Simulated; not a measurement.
# Simulated STM of 1T-PdSeTe, 2 layers, AA

Wanted: filled- and empty-state images of 1T-PdSeTe, 2 layers, AA.

Calculated with an electronic-structure code; plane-wave DFT, LDA, built-in PAW, in the first sound run; inputs show where later runs differ.

## (1) Set-up

The cell holds 6 atoms: 2 Te, 2 Pd and 2 Se. Cell: a = 3.880 Å, b = 3.880 Å, c = 47.221 Å, α = 90.0°, β = 90.0°, γ = 120.0°. Vacuum lies along c.

## (2) Relaxation

The starting cell is a guess, so the in-plane lattice and the atoms are relaxed first, with the slab cut off from its images along the normal.

The input, input.yaml:

```yaml
crystal:
  lattice:
    - [3.88, 0.0, 0.0]
    - [-1.94, 3.3601785667, 0.0]
    - [0.0, 0.0, 47.2211194472]
  atoms:
    - { symbol: Te, position: [0.6666666667, 0.3333333333, 0.4140096683] }
    - { symbol: Pd, position: [0.0, 0.0, 0.444030716] }
    - { symbol: Se, position: [0.3333333333, 0.6666666667, 0.4661168558] }
    - { symbol: Te, position: [0.6666666667, 0.3333333333, 0.5338831442] }
    - { symbol: Pd, position: [0.0, 0.0, 0.5639041919] }
    - { symbol: Se, position: [0.3333333333, 0.6666666667, 0.5859903317] }
  periodic: [true, true, false]
kpoints:
  mp_grid: { grid: [8, 8, 1] }
hamiltonian:
  xc: lda
scf:
  occupations: { method: fermi_dirac, width: 0.05 }
  convergence: { dr2_threshold: 1.0e-09 }
relax:
  f_tol: 0.015
  max_steps: 90
  cell: {}
output:
  write_potential: true
  write_density: true
  volumetric_format: npy
```

Started as:

```sh
$ dft run input.yaml --threads 2 --pin off --max-ram 3072MiB --backend cpu --events-out ev --progress --plain --runs-dir out
```

Numbers of over 12 decimals in the logs are rounded to 6 here.

The program printed:

```text
Warning: relax.cell: scf.convergence.dr2_threshold = 1e-9 eV is looser than the 1.82717945842e-10 eV advised for a relaxation that steers and ends on the stress (1e-10 eV for each atom of the cell: 6, times the square of relax.cell.stress_2d_tol = 0.05 N/m over 18.1 Å (the atoms' height at the walk's start and 5 Å past either face), 2.759e-2 GPa, over a crystal's default 0.05). What an SCF threshold leaves in a stress goes as its square root, and in the free energy as the threshold itself, and one threshold admits the most on a small cell: [figures from the program's tests cut] Set scf.convergence.dr2_threshold to 1.82717945842e-10 eV or tighter. [rest of the remark cut]
Engine: dft, aarch64-unknown-linux-gnu
Pseudopotentials: kind: paw
Pseudopotential: Te, paw, valence charge 16, recommended cutoff 420 eV (normal), Te.paw
Pseudopotential: Pd, paw, valence charge 18, recommended cutoff 420 eV (normal), Pd.paw
Pseudopotential: Se, paw, valence charge 16, recommended cutoff 420 eV (normal), Se.paw
Functional definition: SPW92
  exchange = slater_x
  correlation = pw_c
Crystal: 6 atoms, lattice volume = 615.645 Å³
Basis set: ecut = 420 eV, 12157 PW (Γ)
Bands: 60, of which v1, the nominal top of the filled ones, is band 50 counted from 1 (49 counted from 0)
Symmetry: 6 space group operations
Space group: P3m1 (ITA 156), of the structure as read, at distance tolerance 8.5e-5 Å
k-points: 10 of 64 (time reversal used)
Non-local potential: Te, projectors of the file, l = 0: 2, l = 1: 2, l = 2: 2, l = 3: 2
Non-local potential: Pd, projectors of the file, l = 0: 2, l = 1: 2, l = 2: 2, l = 3: 1
Non-local potential: Se, projectors of the file, l = 0: 2, l = 1: 2, l = 2: 3, l = 3: 1
PAW form: soft (Blöchl's): semilocal exchange-correlation on the pseudo side does not see the compensation charge
PAW frozen core: Te, regenerated for the run's functional, and the local potential with it (the file was generated under x = pbe(κ = 0.804, μ = 0.219515), c = pbe(β = 0.066725))
PAW frozen core: Pd, regenerated for the run's functional, and the local potential with it (the file was generated under x = pbe(κ = 0.804, μ = 0.219515), c = pbe(β = 0.066725))
PAW frozen core: Se, regenerated for the run's functional, and the local potential with it (the file was generated under x = pbe(κ = 0.804, μ = 0.219515), c = pbe(β = 0.066725))
PAW one-centre angular grid: Te, 590 points (default); XC on 64 Gauss nodes
PAW one-centre angular grid: Pd, 590 points (default); XC on 64 Gauss nodes
PAW one-centre angular grid: Se, 590 points (default); XC on 64 Gauss nodes
Initial density: superposition of atomic densities (neutral atoms: chi_scale 0, normalization atom), corrected by the library's trained network
Initial wavefunctions: pseudopotential atomic-orbital guess
Functional: x = slater, c = lda
SCF iter   1: F=—  HF=-38111.207573 eV  |F-HF|=—  |Δ(HF+E_count)|=         —  Δρ=3.92e-3  dr2=5.35e-1  ethr=1.77e-3  ⟨swp⟩=18.3  Hψ=4034  notcnv=0  defer=6
preconditioner: auto → LDOS  [metal: Δε(μ)=0.020 eV  Ē_g=8.963 eV  σ=0.050 eV  W_gap=0.10  n_scr=96 (ndim 8)  ℏωp=9.9 eV  f_vac=0.751  D(μ)=3.77/eV (n_scr^D=14)  β→1.0]
SCF iter   2: F=—  HF=-38111.186022 eV  |F-HF|=—  |Δ(HF+E_count)|=   2.16e-2  Δρ=2.41e-3  dr2=7.41e-2  ethr=5.35e-4  ⟨swp⟩=3.9  Hψ=1246  notcnv=0  defer=21
SCF iter   3: F=—  HF=-38111.178676 eV  |F-HF|=—  |Δ(HF+E_count)|=   7.35e-3  Δρ=1.53e-3  dr2=5.47e-2  ethr=7.41e-5  ⟨swp⟩=3.4  Hψ=1387  notcnv=0  defer=21
SCF iter   4: F=—  HF=-38111.173775 eV  |F-HF|=—  |Δ(HF+E_count)|=   4.90e-3  Δρ=2.38e-4  dr2=5.54e-4  ethr=5.47e-5  ⟨swp⟩=3.2  Hψ=1047  notcnv=0  defer=21
SCF iter   5: F=—  HF=-38111.173815 eV  |F-HF|=—  |Δ(HF+E_count)|=   4.03e-5  Δρ=7.47e-5  dr2=8.40e-5  ethr=5.54e-7  ⟨swp⟩=3.6  Hψ=1327  notcnv=0  defer=21
SCF iter   6: F=—  HF=-38111.173836 eV  |F-HF|=—  |Δ(HF+E_count)|=   2.11e-5  Δρ=2.01e-5  dr2=1.14e-5  ethr=8.40e-8  ⟨swp⟩=2.8  Hψ=1146  notcnv=0  defer=21
SCF iter   7: F=—  HF=-38111.173839 eV  |F-HF|=—  |Δ(HF+E_count)|=   2.30e-6  Δρ=8.24e-6  dr2=1.11e-6  ethr=1.14e-8  ⟨swp⟩=2.7  Hψ=1020  notcnv=0  defer=21
SCF iter   8: F=—  HF=-38111.173946 eV  |F-HF|=—  |Δ(HF+E_count)|=   1.08e-4  Δρ=2.70e-6  dr2=1.42e-7  ethr=1.11e-9  ⟨swp⟩=3.3  Hψ=1261  notcnv=0  defer=21
SCF iter   9: F=—  HF=-38111.173947 eV  |F-HF|=—  |Δ(HF+E_count)|=   1.73e-8  Δρ=8.06e-7  dr2=9.47e-9  ethr=1.42e-10  ⟨swp⟩=2.8  Hψ=919  notcnv=0  defer=21
SCF iter  10: F=—  HF=-38111.173947 eV  |F-HF|=—  |Δ(HF+E_count)|=   1.35e-8  Δρ=3.11e-7  dr2=2.76e-9  ethr=9.47e-12  ⟨swp⟩=3.3  Hψ=1158  notcnv=0  defer=21
SCF iter  11: F=-38111.173947 eV  HF=-38111.173947 eV  |F-HF|=1.75e-10  |Δ(HF+E_count)|=  8.08e-10  Δρ=1.23e-7  dr2=2.37e-10  ethr=1.00e-12  ⟨swp⟩=11.0  Hψ=3984  notcnv=0
SCF 1 converged in 11 iterations: F = -38111.173947 eV  dr2 = 2.37e-10
  greatest PAW one-centre occupation: 1.000 electrons in one spin orbital (limit 2), on the Se atom at site 2 (counted from 0), in its partial waves of l = 2
relax step   1: F+E_penalty+E_count = -38111.17394652 eV  Δ(F+E_penalty+E_count) = +0.000e0 eV  max|allowed force component| = 1.373e0 eV/Å  Δτ_max = 0.0000 Å  P = -0.285 N/m  Ω = 615.645 Å³  fix = [c, alpha, beta]  reactions: c -0.000 N/m  (11 SCF iters, accepted)
Crystal: 6 atoms, lattice volume = 603.699 Å³
Basis set: ecut = 420 eV, 11749 PW (Γ)
Initial density: handed on by an earlier stage of this run
Initial wavefunctions: those handed on with the density
iter 1 solved again at ethr=2.91e-4 eV; its pass at ethr=3.10e-3 eV (dr2=2.91e-1 eV) is discarded
SCF iter   1: F=—  HF=-38111.519789 eV  |F-HF|=—  |Δ(HF+E_count)|=         —  Δρ=8.61e-3  dr2=2.88e-1  ethr=2.91e-4  ⟨swp⟩=4.3  Hψ=3605  notcnv=0
preconditioner: auto → LDOS  [metal: Δε(μ)=0.011 eV  Ē_g=8.879 eV  σ=0.050 eV  W_gap=0.06  n_scr=96 (ndim 8)  ℏωp=10.0 eV  f_vac=0.748  D(μ)=3.72/eV (n_scr^D=14)  β→1.0]
SCF iter   2: F=—  HF=-38111.501939 eV  |F-HF|=—  |Δ(HF+E_count)|=   1.78e-2  Δρ=3.95e-3  dr2=1.38e-1  ethr=2.88e-4  ⟨swp⟩=5.0  Hψ=1650  notcnv=0  defer=1
SCF iter   3: F=—  HF=-38111.463527 eV  |F-HF|=—  |Δ(HF+E_count)|=   3.84e-2  Δρ=9.23e-4  dr2=1.24e-2  ethr=1.38e-4  ⟨swp⟩=3.8  Hψ=1476  notcnv=0  defer=4
SCF iter   4: F=—  HF=-38111.462514 eV  |F-HF|=—  |Δ(HF+E_count)|=   1.01e-3  Δρ=2.38e-4  dr2=1.27e-3  ethr=1.24e-5  ⟨swp⟩=3.1  Hψ=987  notcnv=0  defer=7
SCF iter   5: F=—  HF=-38111.462548 eV  |F-HF|=—  |Δ(HF+E_count)|=   3.33e-5  Δρ=1.24e-4  dr2=3.79e-4  ethr=1.27e-6  ⟨swp⟩=3.2  Hψ=1030  notcnv=0  defer=9
[...]
SCF iter   9: F=—  HF=-38111.605269 eV  |F-HF|=—  |Δ(HF+E_count)|=   2.42e-6  Δρ=1.31e-6  dr2=2.85e-8  ethr=1.58e-10  ⟨swp⟩=3.1  Hψ=1014  notcnv=0  defer=22
SCF iter  10: F=—  HF=-38111.605269 eV  |F-HF|=—  |Δ(HF+E_count)|=   8.89e-8  Δρ=4.23e-7  dr2=3.55e-9  ethr=2.85e-11  ⟨swp⟩=3.2  Hψ=1077  notcnv=0  defer=22
SCF iter  11: F=-38111.605269 eV  HF=-38111.605269 eV  |F-HF|=2.18e-10  |Δ(HF+E_count)|=   6.37e-9  Δρ=1.56e-7  dr2=8.77e-10  ethr=1.00e-12  ⟨swp⟩=11.5  Hψ=4107  notcnv=0
SCF 3 converged in 11 iterations: F = -38111.605269 eV  dr2 = 8.77e-10
relax step   3: F+E_penalty+E_count = -38111.60526890 eV  Δ(F+E_penalty+E_count) = -1.426e-1 eV  max|allowed force component| = 3.912e-1 eV/Å  Δτ_max = 0.1949 Å  P = -0.239 N/m  Ω = 592.358 Å³  energy of the carried Pulay correction = +1.276e-3 eV  fix = [c, alpha, beta]  reactions: c -0.000 N/m  (11 SCF iters, accepted)
[...]
relax step   4: F+E_penalty+E_count = -38111.65074027 eV  Δ(F+E_penalty+E_count) = -4.547e-2 eV  max|allowed force component| = 2.248e-1 eV/Å  Δτ_max = 0.1938 Å  P = +0.611 N/m  Ω = 589.595 Å³  energy of the carried Pulay correction = +1.431e-3 eV  fix = [c, alpha, beta]  reactions: c +0.000 N/m  (11 SCF iters, accepted)
[...]
relax step   5: F+E_penalty+E_count = -38111.66262283 eV  Δ(F+E_penalty+E_count) = -1.188e-2 eV  max|allowed force component| = 8.880e-2 eV/Å  Δτ_max = 0.0697 Å  P = +0.192 N/m  Ω = 595.679 Å³  energy of the carried Pulay correction = +1.091e-3 eV  fix = [c, alpha, beta]  reactions: c +0.000 N/m  (10 SCF iters, accepted)
[...]
relax step   6: F+E_penalty+E_count = -38111.66531026 eV  Δ(F+E_penalty+E_count) = -2.687e-3 eV  max|allowed force component| = 2.514e-2 eV/Å  Δτ_max = 0.0333 Å  P = +0.165 N/m  Ω = 597.586 Å³  energy of the carried Pulay correction = +9.856e-4 eV  fix = [c, alpha, beta]  reactions: c +0.000 N/m  (9 SCF iters, accepted)
[...]
relax step   7: F+E_penalty+E_count = -38111.66560120 eV  Δ(F+E_penalty+E_count) = -2.909e-4 eV  max|allowed force component| = 5.988e-3 eV/Å  Δτ_max = 0.0127 Å  P = +0.030 N/m  Ω = 598.921 Å³  energy of the carried Pulay correction = +9.118e-4 eV  fix = [c, alpha, beta]  reactions: c +0.000 N/m  (8 SCF iters, accepted)
Initial wavefunctions: pseudopotential atomic-orbital guess (no wavefunctions were taken with the density)
iter 1 solved again at ethr=5.51e-7 eV; its pass at ethr=3.10e-3 eV (dr2=5.51e-4 eV) is discarded
SCF iter   1: F=—  HF=-38111.664623 eV  |F-HF|=—  |Δ(HF+E_count)|=         —  Δρ=1.45e-5  dr2=2.13e-7  ethr=5.51e-7  ⟨swp⟩=6.1  Hψ=6304  notcnv=0
eigensolver tolerance schedule: the retry pair's looser diagonalisation over-reported the residual by 2588.54 of it (diagonalisation noise at 0.85 of the residual, at the tolerance the schedule requests for it); recorded, not acted on — ethr = c·dr2/N_el stays at c = 1.0e-1
preconditioner: auto → LDOS  [metal: Δε(μ)=0.031 eV  Ē_g=9.092 eV  σ=0.050 eV  W_gap=0.16  n_scr=96 (ndim 8)  ℏωp=10.1 eV  f_vac=0.763  D(μ)=3.28/eV (n_scr^D=14)  β→1.0]
SCF iter   2: F=—  HF=-38111.664718 eV  |F-HF|=—  |Δ(HF+E_count)|=   9.48e-5  Δρ=5.53e-6  dr2=1.73e-7  ethr=2.13e-10  ⟨swp⟩=5.2  Hψ=2026  notcnv=0
SCF iter   3: F=—  HF=-38111.664718 eV  |F-HF|=—  |Δ(HF+E_count)|=   1.22e-7  Δρ=1.79e-6  dr2=1.81e-8  ethr=1.73e-10  ⟨swp⟩=2.6  Hψ=1097  notcnv=0
SCF iter   4: F=—  HF=-38111.664718 eV  |F-HF|=—  |Δ(HF+E_count)|=   2.38e-9  Δρ=4.54e-7  dr2=1.64e-9  ethr=1.81e-11  ⟨swp⟩=3.4  Hψ=1327  notcnv=0
SCF iter   5: F=-38111.664718 eV  HF=-38111.664718 eV  |F-HF|=1.92e-9  |Δ(HF+E_count)|=  2.98e-10  Δρ=1.61e-7  dr2=2.59e-10  ethr=1.00e-12  ⟨swp⟩=20.6  Hψ=4862  notcnv=0
SCF 8 converged in 5 iterations: F = -38111.664718 eV  dr2 = 2.59e-10
relax step   8: F+E_penalty+E_count = -38111.66471756 eV  Δ(F+E_penalty+E_count) = +8.836e-4 eV  max|allowed force component| = 5.906e-3 eV/Å  Δτ_max = 0.0000 Å  P = +0.028 N/m  Ω = 598.921 Å³  fix = [c, alpha, beta]  reactions: c +0.000 N/m  stress off target by 2.84e-2 N/m on what of the cell is left free  SCF on the basis re-selected at this cell (its energy is not comparable with the rows above)  (5 SCF iters)
basis re-selected at this cell: Δ(F+E_penalty+E_count) = +8.836e-4 eV, ΔP = -0.001 N/m vs the last step (what re-selecting the basis moved, of the pressure what is left beyond the Pulay correction that the steps carried, after the strain that the cell walked since its last selection, with what the two solves' SCF thresholds leave and, on support functions, any second-order correction that the steps lacked; it is no m [...]
WARN: The output density's exchange-correlation potential varies sharply where the density is thin. Do not read a vacuum level from v_tot or v_xc, or from such a field of the output density. On a cell that repeats whose density bears no net charge and no dipole along the vacuum's axis use v_es (v_loc + v_h of the components); under efield.dipole_correction with no amplitude use v_es + v_field, which holds any externa [...]
SCF converged after 5 iterations
Free energy (F): -38111.664718 eV
Harris-Foulkes:  -38111.664718 eV  (|F-HF|=1.92e-9)
Internal energy: -38111.639019 eV  (E = F + TS)
E sigma→0 (E₀):  -38111.651868 eV
Entropy (-TS):   -0.025699 eV (-4.283 meV/atom)
Fermi energy:    -5.123911 eV
--- Per-component energies (eV) ---
  E_band       = -3399.144779
  E_kinetic    = 1631.523110
  E_local      = -632084.290262  (includes V_loc(G=0)·N_el)
  E_nonlocal   = -1341.767388
  E_hartree    = 315115.719245
  E_xc         = -792.350545
  E_vxc        = -832.146324  (∫ρ·V_xc dr)
  E_paw        = -19920.529498  (= ΣΔE_a)
  E_vpaw       = -1003.901250  (= ΣTr[D̂ρ^β])
  E_aug_tail   = -0.001188  (compensation charges beyond the density's cutoff)
  E_ewald      = 299272.903993
  E_core_change = 7.153514  (= ΣΔE_core)
  E_smearing   = -0.025699  (= −TS)
  E_closure    = 0.000000  (closes the sum)
  Σ components = -38111.664718   (vs F -38111.664718, Δ=0.00e0)
--- Forces (eV/Å), atoms counted from 1 ---
  atom   1  Te     0.00000000     0.00000000     0.00593281
  atom   2  Pd    -0.00000000    -0.00000000    -0.00544481
  atom   3  Se    -0.00000000    -0.00000000     0.00177439
  atom   4  Te     0.00000000     0.00000000    -0.00467600
  atom   5  Pd     0.00000000    -0.00000000     0.00451375
  atom   6  Se    -0.00000000    -0.00000000    -0.00193683
  max |Σ_I F_I| component: 1.63e-4 eV/Å
--- 2D stress c σ (N/m, compression-positive) ---
        0.028447       0.000000       0.000000
       -0.000000       0.028447       0.000000
        0.000000       0.000000       0.000000
  P = ½ c Tr σ = 0.0284 N/m
--- Band table (eV; the first three rows and the last of 10) ---
  k-point 0: bands = [... 46 lower, -5.8821, -5.2605, -5.2605, -4.5401, -3.5986, -3.5986, -3.0054, -3.0054, ... 6 higher]
  k-point 1: bands = [... 46 lower, -6.0584, -5.6830, -5.3903, -4.8022, -3.9032, -3.8181, -3.7602, -3.0935, ... 6 higher]
  k-point 2: bands = [... 46 lower, -6.4526, -6.3546, -5.9194, -5.3491, -5.0671, -4.0576, -3.5875, -3.1364, ... 6 higher]
  k-point 9: bands = [... 46 lower, -7.4611, -7.4505, -6.8159, -6.6382, -5.2130, -4.5421, -3.7610, -3.1488, ... 6 higher]
  the weakly bound empty levels are not read free of the cell's end (no_gap_told)
--- Relaxed structure (7 steps of the walk, 7 accepted, 1 SCFs on fresh bases) ---
  F+E_penalty+E_count = -38111.66471756 eV   max|allowed force component| = 5.906e-3 eV/Å   (the final SCF, on the basis selected at the relaxed cell)
  cell:  # Å, volume = 598.9205 Å³
    - [3.826935, -1.963783500962958e-18, 0]
    - [-1.913468, 3.314223, 0]
    - [0, 0, 47.2211194472]
  atoms:
    - { symbol: Te, position: [0.666667, 0.333333, 0.420664] }
    - { symbol: Pd, position: [3.162659288441472e-18, 0, 0.451053] }
    - { symbol: Se, position: [0.333333, 0.666667, 0.477106] }
    - { symbol: Te, position: [0.666667, 0.333333, 0.525013] }
    - { symbol: Pd, position: [-4.4472487529461276e-18, 0, 0.554030] }
    - { symbol: Se, position: [0.333333, 0.666667, 0.580069] }
```

It took 5.4 min on 2 threads of Arm Neoverse N1, shared host; peak memory 0.87 GiB.

Relaxation path:

```tsv
step	energy less that of the first step (eV)	largest force component (eV/Å)	volume (Å³)
1	0.0000	1.3726	615.65
2	-0.2888	0.1965	603.70
3	-0.4313	0.3912	592.36
4	-0.4768	0.2248	589.59
5	-0.4887	0.0888	595.68
6	-0.4914	0.0251	597.59
7	-0.4917	0.0060	598.92
8*	-0.4908	0.0059	598.92
```

Relaxation steps marked * repeat the geometry before them on a plane-wave basis chosen anew for their cell, so energy and pressure can jump there.

Forces are held to the 6 operations that the run works with; a distortion that breaks them can't arise in this run.

```tsv
cell as run	before	after	change
a (Å)	3.880	3.827	-1.4 %
b (Å)	3.880	3.827	-1.4 %
```

The atoms that moved most (Å, along periodic axes as changes of fractional coordinates times the final cell, across vacuum about the mean position):

```tsv
atom	dx	dy	dz	length
Se3	0.000	0.000	0.519	0.519
Pd5	0.000	0.000	-0.466	0.466
Te4	0.000	0.000	-0.419	0.419
Pd2	0.000	0.000	0.332	0.332
Te1	0.000	0.000	0.314	0.314
Se6	0.000	0.000	-0.280	0.280
```

The relaxed structure:

```xyz
6
Lattice="3.8269 0.0000 0.0000 -1.9135 3.3142 0.0000 0.0000 0.0000 47.2211" Properties=species:S:1:pos:R:3
Te    1.9135    1.1047   19.8642
Pd    0.0000    0.0000   21.2992
Se    0.0000    2.2095   22.5295
Te    1.9135    1.1047   24.7917
Pd    0.0000    0.0000   26.1619
Se    0.0000    2.2095   27.3915
```

This step gave:

| Property | Result |
| --- | --- |
| energy at zero smearing | -38111.6519 eV |

The lattice constant a goes from 3.880 to 3.827 Å.

[end of part 1 of 3]

[Logs are printed without paths, hosts, clocks, repeated set-up lines and the standing remarks that a program may print on its own settings, such as how far it seeks lower states.]

[Hosts, paths, dates, database ids (printed as entryN), source tags and the programs' standing remarks are cut or masked in the printed files.]
